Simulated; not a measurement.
# Collinear magnetic orders of 1 ML Ni on Ir(111), hcp site, 2 substrate layers, part 2 of 2

Does 1 ML Ni on Ir(111), hcp site, 2 substrate layers prefer parallel or opposed moments?

Plane-wave spin-polarised DFT; first run at PBE; each input names its own settings.

So far. Step 4 (Run 1 (ferro +)): The run ends ferromagnetic, with moments up to 0.501 μB.

## 5. Start 2: antiferro q=(0,1/2,0) +−

Level of this step: PBE; plane-wave spin-polarised DFT, collinear, PAW, self-consistent single point; PAW set soft_1.

Wavevectors q are in fractions of the reciprocal vectors of the first cell as typed.

Now an order with opposed moments, at the same cutoff and smearing.

The cell is doubled to 6 atoms to hold this order.

input.yaml reads:

```yaml
crystal:
  lattice:
    - [2.70906759, 0.0, 0.0]
    - [-2.7090676, 4.6922427, 0.0]
    - [0.0, 0.0, 18.28203]
  atoms:
    - { symbol: Ir, position: [0.0, 0.0, 0.38426574] }
    - { symbol: Ir, position: [0.0, 0.5, 0.38426574] }
    - { symbol: Ir, position: [0.66666667, 0.166666665, 0.50438355] }
    - { symbol: Ir, position: [0.66666667, 0.666666665, 0.50438355] }
    - { symbol: Ni, position: [0.0, 0.0, 0.6152307], spin: 1.0 }
    - { symbol: Ni, position: [0.0, 0.5, 0.6152307], spin: -1.0 }
magnetization:
  spin_polarized: true
kpoints:
  mp_grid: { grid: [16, 8, 1] }
hamiltonian:
  xc: pbe
  pseudopotentials: { kind: paw, paw: { folder: soft_1 } }
scf:
  occupations: { method: fermi_dirac, width: 0.1 }
checkpoint:
  write: ground.run
  compress: false
  write_wavefunctions: false
  write_every: 100000
```

Started as:

```console
dft run input.yaml --threads 4 --pin off --max-ram 8192MiB --backend cpu --events-out ev --progress --plain --runs-dir out
```

Numbers of over 12 decimals in the logs are rounded to 6 here.

The program printed:

```text
[...]
Crystal: 6 atoms, lattice volume = 232.394 Å³
Basis set: ecut = 420 eV, 4531 PW (Γ)
Bands: 64, of which v1, the nominal top of the filled ones, is band 52 counted from 1 (51 counted from 0)
Symmetry: 2 space group operations
[...]
k-points: 41 of 128 (time reversal used)
[...]
Starting moments: Σ|m| = 2 μB on 2 of 6 sites
Starting magnetic order: antiferromagnet; a translation exchanges its spin sublattices: spin-degenerate at every k-point
[...]
SCF iter   1: F=—  HF=-59421.438644 eV  |F-HF|=—  |Δ(HF+E_count)|=         —  Δρ=2.01e-2 (↑2.01e-2 ↓2.01e-2)  dr2=3.74e0  dr2_m=4.72e-1  M=0.000 μB ∫|m|=1.374 μB  β_m=0.30  ethr=3.10e-3  ⟨swp⟩=8.7  Hψ=12298  notcnv=0  defer=21
[...]
SCF iter  19: F=-59423.145267 eV  HF=-59423.145267 eV  |F-HF|=0.00e0  |Δ(HF+E_count)|=  1.82e-10  Δρ=1.59e-7 (↑1.55e-7 ↓1.59e-7)  dr2=1.05e-10  dr2_m=3.80e-11  M=0.000 μB ∫|m|=0.000 μB  ethr=1.00e-12  ⟨swp⟩=1.1  Hψ=8475  notcnv=0
SCF 1 converged in 19 iterations: F = -59423.145267 eV  dr2 = 1.05e-10
[...]
the translation (0, 0.5, 0) carries every atom to within crystal.symmetry.tolerance of an atom of its element with the starting moment reversed, but both spin channels are solved: the run starts from a saved state that isn't shown to keep it, or this solve from the single point that its walk made first
[...]
SCF iter   7: F=-59423.158784 eV  HF=-59423.158784 eV  |F-HF|=1.51e-8  |Δ(HF+E_count)|=  1.75e-10  Δρ=1.14e-6 (↑8.99e-7 ↓1.14e-6)  dr2=1.55e-8  dr2_m=6.82e-11  M=1.241 μB ∫|m|=1.381 μB  ethr=1.50e-11  ⟨swp⟩=1.1  Hψ=15251  notcnv=0
SCF 2 converged in 7 iterations: F = -59423.158784 eV  dr2 = 1.55e-8
[...]
SCF iter   2: F=-59423.158784 eV  HF=-59423.158784 eV  |F-HF|=4.69e-9  |Δ(HF+E_count)|=  6.40e-10  Δρ=4.64e-7 (↑4.64e-7 ↓3.41e-7)  dr2=5.07e-9  dr2_m=3.46e-11  M=1.241 μB ∫|m|=1.381 μB  ethr=1.29e-11  ⟨swp⟩=6.9  Hψ=13219  notcnv=0
SCF 3 converged in 2 iterations: F = -59423.158784 eV  dr2 = 5.07e-9
Starting moments: Σ|m| = 16 μB on 6 of 6 sites
SCF iter   1: F=—  HF=-59422.599654 eV  |F-HF|=—  |Δ(HF+E_count)|=         —  Δρ=1.25e-1 (↑1.25e-1 ↓1.04e-1)  dr2=7.25e1  dr2_m=2.04e1  M=4.360 μB ∫|m|=4.862 μB  β_m=0.30  ethr=3.10e-3  ⟨swp⟩=8.3  Hψ=25589  notcnv=0
[...]
SCF iter  34: F=-59423.158784 eV  HF=-59423.158784 eV  |F-HF|=2.08e-9  |Δ(HF+E_count)|=   8.56e-9  Δρ=1.01e-6 (↑8.25e-7 ↓1.01e-6)  dr2=3.63e-9  dr2_m=9.74e-10  M=1.242 μB ∫|m|=1.381 μB  ethr=1.38e-11  ⟨swp⟩=1.2  Hψ=15716  notcnv=0
SCF 4 converged in 34 iterations: F = -59423.158784 eV  dr2 = 3.63e-9
WARN: the starting moments were not kept: 1 of 2 ended reversed and 1 kept their direction, counting a site from 0.1 of the cell's largest site moment. The largest reversed, site 5 (counted from 0, in the order of the report's site_moments_mub), started with -1.0 μB and closes at +5.0e-1 μB in its sphere. The starting moments cancel, and the net magnetisation is 1.3e0 μB in size, over 0.1 of its absolute magnetisatio [...]
SCF converged after 2 iterations
Magnetization: 1.2414 μB (52.6207 up, 51.3793 down)
Absolute magnetization: 1.3834 μB (∫|ρ↑−ρ↓|, with the PAW one-centre terms)
[...]
Per-site moments (μB) at R_I (Å): [(0.023216, 1.112126), (0.023216, 1.112126), (0.106914, 1.055959), (0.106914, 1.055959), (0.501095, 1.055959), (0.501095, 1.055959)]
Free energy (F): -59423.158784 eV
[...]
Internal energy: -59422.806542 eV  (E = F + TS)
E sigma→0 (E₀):  -59422.982663 eV
Entropy (-TS):   -0.352242 eV (-58.707 meV/atom)
Fermi energy:    4.490599 eV
[...]
--- Band table (eV; the first three rows and the last of 82) ---
  k-point 0 ↑: bands = [... 48 lower, 3.9282, 3.9482, 4.0147, 4.0147, 4.8115, 4.9809, 4.9809, 5.1207, ... 8 higher]
  k-point 1 ↑: bands = [... 48 lower, 3.8311, 3.8969, 3.9964, 4.0729, 4.5852, 4.7981, 4.9940, 5.3271, ... 8 higher]
  k-point 2 ↑: bands = [... 48 lower, 3.3815, 3.7586, 3.8945, 3.9581, 4.3088, 4.6197, 4.9466, 4.9993, ... 8 higher]
  k-point 40 ↓: bands = [... 48 lower, 4.3138, 4.3138, 4.5927, 4.5927, 5.3111, 5.3111, 6.9004, 6.9004, ... 8 higher]
```

Run time: 6.2 min. Hardware: 4 threads of Arm Neoverse V1, shared host; peak memory 2.8 GiB; 25 min of CPU time.

Site moment by atom:

```tsv
atom	site moment (μB)
Ir1	0.023
Ir2	0.023
Ir3	0.107
Ir4	0.107
Ni5	0.501
Ni6	0.501
```

The run ends ferromagnetic, with moments up to 0.501 μB; some typed moments turned over.

## 6. Energies of the orders

Lowest of the starts tried; no proof of the ground state; «order kept» is no where a typed moment turned over or fell under 0.15 μB. Ranking, by row:

```tsv
typed order	final state	order kept	energy over the lowest (meV an atom)	energy (meV a magnetic atom)	largest moment (μB)	net moment (μB a cell)	atoms
antiferro q=(0,1/2,0) +-	ferromagnetic	no	0	0	0.501	1.241	6
ferro +	ferromagnetic	yes	0	0	0.501	0.621	3
```

## 7. Outcome

| Property | Result |
| --- | --- |
| lowest state found | ferromagnetic (typed antiferro q=(0,1/2,0) +−) |
| largest site moment in that state | 0.501 μB |
| net moment a cell in that state | 1.24 μB |

Of the runs that finished, the ferromagnetic state from the start «antiferro q=(0,1/2,0) +−» lies lowest, with moments up to 0.501 μB. 1 of 2 starts lost or turned typed moments, so their energies belong to the state reached, not the one typed.

Caveats: Only free energies at a smearing of 0.1 eV are compared; with states at the Fermi level the differences shift at zero width. Only the starts of this study were tried; further patterns, canted and longer-period orders are not in the ranking.

[Logs and program files are shortened in this print: banners, set-up blocks, solver, clock and traceback lines can be left out without a mark of their own.]

[Logs are printed without paths, hosts, clocks, repeated set-up lines and the standing remarks that a program may print on its own settings, such as how far it seeks lower states.]

[Hosts, paths, dates, database ids (printed as entryN), source tags and the programs' standing remarks are cut or masked in the printed files.]

[Where a cell is said to come from a database of computed structures, the database is the Materials Project.]
